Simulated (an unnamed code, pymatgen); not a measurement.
# Powder indexing, worked

Radiation: neutrons of λ = 1.1545 Å. One phase. Its formula is NaCuNiS2. Its calculated density is 4.07 g/cm³.

Calculated pattern (pymatgen): kinematic powder neutron diffraction, constant wavelength, bound coherent scattering lengths of natural elements, Lorentz factor 1/(sin² θ cos θ), nuclear scattering alone, isotropic B of 1.21 Å² (Cu), 1.11 Å² (Ni), 1.35 Å² (S) and 1.27 Å² (Na). Listed are lines of intensity 1 or more between 0° and 50°.

| 2θ (°) | I |
| --- | --- |
| 10.989 | 91.0 |
| 18.495 | 3.6 |
| 22.082 | 24.7 |
| 24.262 | 24.3 |
| 25.059 | 10.9 |
| 27.435 | 100.0 |
| 33.036 | 5.8 |
| 33.388 | 5.1 |
| 33.642 | 59.2 |
| 35.734 | 49.9 |
| 37.495 | 28.9 |
| 40.528 | 1.4 |
| 42.198 | 56.4 |
| 42.406 | 24.9 |
| 43.663 | 13.7 |
| 45.041 | 13.5 |
| 49.454 | 4.8 |
| 49.707 | 8.7 |

Find the lattice, the cell and the symmetry.

A cell with tetragonal axes accounts for every line: 1/d² = (h² + k²)/a² + l²/c². Least squares over the listed lines gives 1/a² = 0.070623 and 1/c² = 0.006879 Å⁻².

```
2θ (°)  1/d² obs  hkl  1/d² calc
10.989   0.02751  002    0.02752
18.495   0.07750  101    0.07750
22.082   0.11007  004    0.11006
24.262   0.13253  103    0.13253
25.059   0.14124  110    0.14125
27.435   0.16876  112    0.16876
33.036   0.24259  105    0.24260
33.388   0.24764  006    0.24764
33.642   0.25131  114    0.25131
35.734   0.28249  200    0.28249
37.495   0.31000  202    0.31001
40.528   0.35999  211    0.35999
42.198   0.38889  116    0.38889
42.406   0.39256  204    0.39255
43.663   0.41502  213    0.41502
45.041   0.44025  008    0.44026
49.454   0.52509  215    0.52509
49.707   0.53014  206    0.53013
```

Cell: a = 3.7629 Å, c = 12.0569 Å; volume 170.7 Å³.

All indices obey h+k+l=2n, so the lattice is body-centred (I). The space group sets no further condition on zones or rows. Absences alone leave I4, I-4, I4/m, I422, I4mm, I-4m2, I-42m and I4/mmm; intensities must choose among them.

Z = ρV/(1.6605 M) = 4.07 × 170.7/(1.6605 × 209.36) = 2.00, so Z = 2.

Structure used (NaCuNiS2, I-4m2 (no. 119)):

| site | atom | x | y | z |
| --- | --- | --- | --- | --- |
| 2d | Cu | 1/2 | 0 | 1/4 |
| 2c | Ni | 0 | 1/2 | 1/4 |
| 4e | S | 0 | 0 | 0.3605 |
| 2a | Na | 0 | 0 | 0 |

The structure is made up (other elements in a known structure type) and was relaxed with DFT (PBE) in that symmetry; it need not be stable.

Run times and hardware (NaCuNiS2), all on 4 threads of Intel Xeon Platinum 8488C (Sapphire Rapids), shared host:

| program | run | level | atoms | k-mesh | cutoff | wall time |
| --- | --- | --- | --- | --- | --- | --- |
| pymatgen | neutron powder pattern | – | – | – | – | 2 s |
| unnamed code | cell relaxation | PBE, spin-polarised | 5 | 10×10×10 | 420 eV | 1.7 min |

[Logs are printed without paths, hosts, clocks, repeated set-up lines and the standing remarks that a program may print on its own settings, such as how far it seeks lower states.]

[A formula made up here can match a known compound.]
